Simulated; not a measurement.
# Stack of In2S2 under alpha-Al2Se3 ferroelectric layer, shifted by a third of the diagonal in a perpendicular field

Aim: how the stack of In2S2 under alpha-Al2Se3 ferroelectric layer, shifted by a third of the diagonal screens a field along its normal, and what the field does to its bands. A positive field points along +c.

Calculated with an electronic-structure code; plane-wave DFT, PBE-D3(BJ), built-in PAW.

Report form: the programs' logs are mostly left out.

## 1. The starting structure

The cell holds 9 atoms: 2 S, 2 In, 3 Se and 2 Al. Its edges and angles: a = 3.845 Å, b = 3.845 Å, c = 60.375 Å, α = 90.0°, β = 90.0°, γ = 120.0°. Regions: layer 1: In2S2, 4 atoms (2 S and 2 In); layer 2: alpha-Al2Se3 ferroelectric layer, 5 atoms (3 Se and 2 Al). Vacuum lies along c.

## 2. Relaxing the slab

The starting cell is a guess, so the in-plane lattice and the atoms are relaxed first, with the slab cut off from its images along the normal.

input.yaml reads:

```yaml
crystal:
  lattice:
    - [3.845, 0.0, 0.0]
    - [-1.9225, 3.3298676776, 0.0]
    - [0.0, 0.0, 60.3746745579]
  atoms:
    - { symbol: S, position: [0.3333333333, 0.6666666667, 0.378469949] }
    - { symbol: In, position: [0.0, 0.0, 0.396462229] }
    - { symbol: In, position: [0.0, 0.0, 0.44350182] }
    - { symbol: S, position: [0.3333333333, 0.6666666667, 0.4614941] }
    - { symbol: Se, position: [0.3333333333, 0.6666666667, 0.5120119707] }
    - { symbol: Al, position: [0.6666666667, 0.3333333333, 0.5330470634] }
    - { symbol: Se, position: [0.6666666667, 0.3333333333, 0.5729644628] }
    - { symbol: Al, position: [0.0, 0.0, 0.6008260057] }
    - { symbol: Se, position: [0.3333333333, 0.6666666667, 0.621530051] }
  periodic: [true, true, false]
kpoints:
  mp_grid: { grid: [12, 12, 1] }
hamiltonian:
  xc: pbe
  dispersion: d3bj
scf:
  occupations: { method: fermi_dirac, width: 0.05 }
  convergence: { dr2_threshold: 1.0e-09 }
relax:
  f_tol: 0.004
  max_steps: 90
  cell: {}
output:
  write_potential: true
  write_density: true
  volumetric_format: npy
```

Run with:

```
$ dft run input.yaml --threads 4 --pin off --max-ram 8192MiB --backend cpu --events-out ev --progress --plain --runs-dir out
```

Run time: 8.6 min. Hardware: 4 threads of AMD EPYC (Zen 3), shared host; peak memory 1.6 GiB; 32 min of CPU time.

Relaxation path:

```
step  energy less that of the first step (eV)  largest force component (eV/Å)  volume (Å³)
   1                                   0.0000                          1.7773       773.00
   2                                  -0.3708                          0.6277       768.66
   3                                  -0.5114                          0.3343       763.15
   4                                  -0.5071                          0.6711       753.45
   5                                  -0.5408                          0.0794       755.13
   6                                  -0.5438                          0.1341       752.86
   7                                  -0.5457                          0.0144       751.69
   8                                  -0.5458                          0.0096       751.42
   9                                  -0.5458                          0.0036       751.44
 10*                                  -0.5449                          0.0036       751.44
```

Relaxation steps marked * repeat the geometry before them on a plane-wave basis chosen anew for their cell, so energy and pressure can jump there. Relaxation step 4 was tried and not accepted.

Forces are held to the 6 operations that the run works with; a distortion that breaks them can't arise in this run.

```
cell as run  before  after  change
      a (Å)   3.845  3.791  -1.4 %
      b (Å)   3.845  3.791  -1.4 %
```

The atoms that moved most (Å, along periodic axes as changes of fractional coordinates times the final cell, across vacuum about the mean position):

```
atom     dx     dy      dz  length
 Se5  0.000  0.000   0.486   0.486
  S1  0.000  0.000  -0.444   0.444
 In3  0.000  0.000  -0.335   0.335
 Al6  0.000  0.000   0.333   0.333
 In2  0.000  0.000  -0.288   0.288
 Se7  0.000  0.000   0.237   0.237
  S4  0.000  0.000  -0.180   0.180
 Al8  0.000  0.000   0.114   0.114
```

Final coordinates:

```cif
data_structure
_symmetry_space_group_name_H-M 'P 1'
_symmetry_Int_Tables_number 1
_cell_length_a 3.7910
_cell_length_b 3.7910
_cell_length_c 60.3747
_cell_angle_alpha 90.000
_cell_angle_beta 90.000
_cell_angle_gamma 120.000
_cell_volume 751.44
loop_
_atom_site_label
_atom_site_type_symbol
_atom_site_fract_x
_atom_site_fract_y
_atom_site_fract_z
_atom_site_occupancy
S1 S 0.33333 0.66667 0.37112 1
In2 In 0.00000 0.00000 0.39169 1
In3 In 0.00000 0.00000 0.43795 1
S4 S 0.33333 0.66667 0.45851 1
Se5 Se 0.33333 0.66667 0.52006 1
Al6 Al 0.66667 0.33333 0.53856 1
Se7 Se 0.66667 0.33333 0.57689 1
Al8 Al 0.00000 0.00000 0.60271 1
Se9 Se 0.33333 0.66667 0.62282 1
```

This step gave:

```
energy at zero smearing : -30490.5343 eV
```

The lattice constant a goes from 3.845 to 3.791 Å.

## 3. Single point, field 0, start network

A sawtooth potential applies the field, turning back in the middle of the vacuum. With the dipole correction the typed value is the field outside the slab. The induced dipole is small, so the SCF threshold is tight.

The cell differs from the one that the last finished run ended in (c 60.375 → 33.196 Å).

input.yaml reads:

```yaml
crystal:
  lattice:
    - [3.7910160103, 0.0, 0.0]
    - [-1.8955080051, 3.2831161711, 0.0]
    - [0.0, 0.0, 33.1963183758]
  atoms:
    - { symbol: S, position: [0.3333333333, 0.6666666667, 0.2711144018] }
    - { symbol: In, position: [0.0, 0.0, 0.3085308841] }
    - { symbol: In, position: [0.0, 0.0, 0.3926587796] }
    - { symbol: S, position: [0.3333333333, 0.6666666667, 0.4300500532] }
    - { symbol: Se, position: [0.3333333333, 0.6666666667, 0.5419999989] }
    - { symbol: Al, position: [0.6666666667, 0.3333333333, 0.5756437838] }
    - { symbol: Se, position: [0.6666666667, 0.3333333333, 0.6453460922] }
    - { symbol: Al, position: [0.0, 0.0, 0.6923121614] }
    - { symbol: Se, position: [0.3333333333, 0.6666666667, 0.7288855982] }
kpoints:
  mp_grid: { grid: [12, 12, 1] }
  band_path:
    path: [[0, 0, 0], [0.5, 0, 0], [0.33333333, 0.33333333, 0], [0, 0, 0]]
    npoints: 16
hamiltonian:
  xc: pbe
  dispersion: d3bj
scf:
  occupations: { method: fermi_dirac, width: 0.02585 }
  convergence: { dr2_threshold: 1.0e-10 }
efield:
  axis: 3
  dipole_correction: true
  ramp_position: 0.97
  ramp_width: 0.06
  amplitude: 0
output:
  dos: { projected: true, e_range: [-6, 5] }
  write_potential: true
  write_density: true
  volumetric_format: npy
  elf: true
```

Run time: 53 s. Hardware: 4 threads; peak memory 1.3 GiB.

Numbers from this step:

```yaml
dipole_along_the_normal: -0.1158 e·Å
gap_along_the_path: 0.5077 eV
smallest_direct_gap_along_the_path: 0.5801 eV
step_between_the_vacuum_levels: 1.684 eV
ionisation_energy_upper_face: 6.527 eV
electron_affinity_upper_face: 6.019 eV
ionisation_energy_lower_face: 4.843 eV
gap_the_smaller_of_path_and_mesh: 0.5077 eV
```

Running mean over a fixed 2.5 Å (it still follows the layers) of the planar mean; the ramp of the sawtooth is left out. The electron's electrostatic potential energy less the Fermi level by z:

```
z (Å)  electron's electrostatic potential energy less the Fermi level (eV)
    4                                                                 4.56
    5                                                                 4.56
    6                                                                 4.54
    7                                                                 4.08
    8                                                                0.539
    9                                                                -4.68
   10                                                                -7.02
   11                                                                -4.07
   12                                                                -3.57
   13                                                                -6.36
   14                                                                -6.09
   15                                                               -0.934
   16                                                                 2.69
   17                                                                0.534
   18                                                                -3.44
   19                                                                -3.84
   20                                                                -1.54
   21                                                               -0.945
   22                                                                -2.45
   23                                                                -3.33
   24                                                                -2.05
   25                                                                 1.72
   26                                                                 5.15
   27                                                                 6.19
   28                                                                 6.25
   29                                                                 6.25
```

The density of states has structure finer than the step of the table below, so its rows give means over 0.25 eV, whole bins alone (the curve runs from -6 to 2.22 eV). Peaks (eV: height): -5.940: 9.73, -4.590: 10.7, -4.370: 13.1, -3.850: 12.9, -3.770: 10.6, -3.410: 15.1, -0.710: 16.5.

Table of density of states by energy, zero at the Fermi level of the run, which the smearing sets inside the gap; means over each step:

energy (eV), density of states (states/eV a cell) and a bar:
```
    -5.75        1.9 ######
    -5.50        2.7 ########
    -5.25        1.9 ######
    -5.00        2.3 #######
    -4.75        3.5 ###########
    -4.50        6.3 ####################
    -4.25        6.5 #####################
    -4.00        6.1 ###################
    -3.75        8.9 ############################
    -3.50        9.4 ##############################
    -3.25        6.5 #####################
    -3.00        5.5 ##################
    -2.75        6.9 ######################
    -2.50        7.0 ######################
    -2.25        4.9 ################
    -2.00        4.8 ###############
    -1.75        2.6 ########
    -1.50        2.3 #######
    -1.25        2.6 ########
    -1.00        4.1 #############
    -0.75        5.7 ##################
    -0.50        2.6 ########
    -0.25        0.6 ##
     0.00        0.0 
     0.25        0.0 
     0.50        0.5 ##
     0.75        2.4 ########
     1.00        2.8 #########
     1.25        4.0 #############
     1.50        3.9 ############
     1.75        2.0 ######
     2.00        3.1 ##########
```

Projected DOS per atom over height of the atomic layer and energy from the Fermi level. Layers: S In In S Se Al Se Al Se from below.

Values in states/eV, 22 rows by 9 columns, each cell a mean:
```
0.07 0.25 0.25 0.07 0.43 0.96 0.08 0.43 0.18
0.37 0.68 0.68 0.37 0.17 0.41 0.01 0.12 0.05
0.71 1.10 1.11 0.71 0.01 0.03 0.01 0.00 0.00
0.53 0.77 0.78 0.53 0.01 0.01 0.00 0.00 0.00
0.14 0.17 0.18 0.14 0.00 0.00 0.00 0.00 0.00
0.00 0.00 0.00 0.00 0.00 0.00 0.00 0.00 0.00
0.00 0.00 0.00 0.00 0.01 0.01 0.20 0.05 0.37
0.00 0.00 0.00 0.00 0.12 0.10 1.84 0.14 2.87
0.00 0.00 0.00 0.00 0.12 0.12 0.88 0.16 2.06
0.01 0.01 0.01 0.02 0.15 0.06 0.82 0.22 1.14
0.14 0.05 0.05 0.16 0.20 0.06 0.82 0.25 0.86
0.69 0.30 0.31 0.73 0.34 0.07 1.01 0.39 0.83
0.92 0.42 0.45 0.92 1.29 0.17 1.09 0.48 0.77
1.20 0.42 0.47 1.09 1.56 0.24 0.69 0.41 0.61
1.53 0.28 0.28 1.45 1.28 0.34 0.29 0.22 0.37
2.34 0.50 0.44 2.04 1.54 0.50 0.77 0.42 0.58
1.45 0.48 0.43 1.57 1.45 0.43 0.56 0.29 0.38
0.62 0.28 0.27 0.65 1.22 0.61 1.49 0.60 0.47
0.92 0.58 0.66 1.15 0.59 0.24 0.20 0.14 0.13
0.40 0.20 0.21 0.43 0.28 0.14 0.24 0.21 0.20
0.20 0.10 0.10 0.20 0.14 0.13 0.57 0.61 0.50
0.21 0.12 0.12 0.21 0.35 0.36 0.63 0.35 0.32
```
Columns: height of the atomic layer (Å) from 9 to 24.2 (not evenly spaced); rows upwards: energy from the Fermi level (eV) from -5.96 to 2.14.

Electronic bands along the path, in eV, zero at the Fermi level of the run, which the smearing sets inside the gap:

```
  point  band 43  band 44  band 45  band 46  band 47  band 48  band 49  band 50
      Γ    -0.76    -0.76    -0.35    -0.35     0.23     1.50     1.75     2.79
halfway    -1.85    -1.69    -0.99    -0.40     1.29     1.53     2.15     2.87
      M    -2.53    -2.24    -1.01    -0.68     0.54     0.94     1.43     1.90
halfway    -2.69    -2.58    -1.60    -0.66     0.82     1.38     2.07     2.71
      K    -2.81    -2.68    -2.14    -0.56     0.71     1.68     2.03     2.29
halfway    -2.01    -1.43    -1.12    -0.80     1.53     1.79     2.86     3.12
      Γ    -0.76    -0.76    -0.35    -0.35     0.23     1.50     1.75     2.79
```

ELF in the ca plane at fractional y = 0.667, with atoms of S and Se within 0.2 Å of it. It is the smooth field of the valence electrons, not physical close to the nuclei.

Values, 6 rows by 16 columns, each cell a mean:
```
0.28 0.42 0.23 0.20 0.13 0.02 0.06 0.25 0.38 0.33 0.65 0.79 0.39 0.34 0.16 0.03
0.26 0.38 0.22 0.30 0.30 0.05 0.16 0.42 0.50 0.30 0.60 0.72 0.38 0.49 0.32 0.11
0.19 0.15 0.29 0.74 0.81 0.25 0.56 0.76 0.73 0.21 0.25 0.29 0.38 0.75 0.77 0.54
0.19 0.03 0.38 0.54 0.70 0.38 0.71 0.48 0.65 0.20 0.03 0.04 0.41 0.50 0.72 0.75
0.19 0.05 0.36 0.66 0.77 0.35 0.68 0.60 0.68 0.20 0.06 0.06 0.40 0.60 0.76 0.72
0.21 0.23 0.25 0.64 0.71 0.18 0.45 0.73 0.71 0.22 0.37 0.45 0.37 0.74 0.70 0.41
```
Columns run along c (16.0 Å, from fractional 0.32 to 0.80 of the cell), rows up along a (3.8 Å). Atoms in or near the plane, at fractional coordinates: S at (0.43, 0.33), Se at (0.54, 0.33), Se at (0.73, 0.33).

Electrostatic potential energy in the ca plane at fractional y = 0.667, with atoms of S and Se within 0.2 Å of it. With pseudopotentials it is smooth inside the atoms' cores, unlike the true potential.

Ten even steps from '0' (-33 eV) to '9' (6 eV), each cell a mean:
```
99998777899887778999999999998877899988888888
99998767889876678999999999998877899887887788
99998777899887788999999999998878899988888888
99888888999988888789999999877888999999999888
86335899999999874247999997444589999999999975
71001699999999840004899985465369999999999854
60110599999999830102899984576469999999999845
72001799999999850004899985455379999999999854
97446889999999875358999998544689999999999985
99888888899988888889999999888888999999998888
```
Columns run along c (16.0 Å, from fractional 0.25 to 0.73 of the cell; values clipped at the 3rd and 97th percentile), rows up along a (3.8 Å). Atoms in or near the plane, at fractional coordinates: S at (0.27, 0.33), S at (0.43, 0.33), Se at (0.54, 0.33).

Valence density in the ca plane at fractional y = 0.667, with atoms of S and Se within 0.2 Å of it. It is the smooth field of the valence electrons, not physical close to the nuclei.

Ten steps, logarithmic in the rise over the least value, from '0' (0 e/Å³) to '9' (30 e/Å³), each cell a mean:
```
10000011110000000000000000001111110000000000
11000011100000000000000000001111110000000000
10000011110000000000011000000111110011000000
00000001111110000001111100000011000111110000
00000001123221000012343210000000000123431000
00000001232232000024785210000000001247852100
00000001231232100125996210000000001259973100
00000001233331000024774210000000001236752100
00000001122221000012332110000000000123321000
00000001111100000001111100000011000111110000
```
Columns run along c (16.0 Å, from fractional 0.32 to 0.80 of the cell), rows up along a (3.8 Å). Atoms in or near the plane, at fractional coordinates: S at (0.43, 0.33), Se at (0.54, 0.33), Se at (0.73, 0.33).

The gap is 0.51 eV, with the valence edge 6.53 eV and the conduction edge 6.02 eV under the upper vacuum level.

## 4. Single point, field 0.1 V/Å

input.yaml, as its differences from that of step 3:

```diff
@@ -29,7 +29,6 @@
   dipole_correction: true
-  ramp_position: 0.97
-  ramp_width: 0.06
-  amplitude: 0
+  ramp_position: 0.9669
+  ramp_width: 0.0708
+  amplitude: 0.1
 output:
-  dos: { projected: true, e_range: [-6, 5] }
   write_potential: true
@@ -37,2 +36 @@
   volumetric_format: npy
-  elf: true
```

Wall time 60 s (4 threads); peak memory 1.2 GiB; 3.8 min of CPU time.

The dipole is -0.0121 e·Å, 0.104 e·Å from its value without field, and the gap 0.311 eV.

(Continued in part 2 of 2.)

[Logs are printed without paths, hosts, clocks, repeated set-up lines and the standing remarks that a program may print on its own settings, such as how far it seeks lower states.]

[Hosts, paths, dates, database ids (printed as entryN), source tags and the programs' standing remarks are cut or masked in the printed files.]

[Maps of the electrostatic potential energy from the program leave out the sawtooth potential of an applied field or a dipole correction, so their vacuum need not be flat; planar profiles and work functions include it.]

[The density of states shown here was stored with 400 of the rows of the run's finer table, so its peaks can read low, often by over a quarter, or be missed, and its means over a window can be off by a tenth or more.]
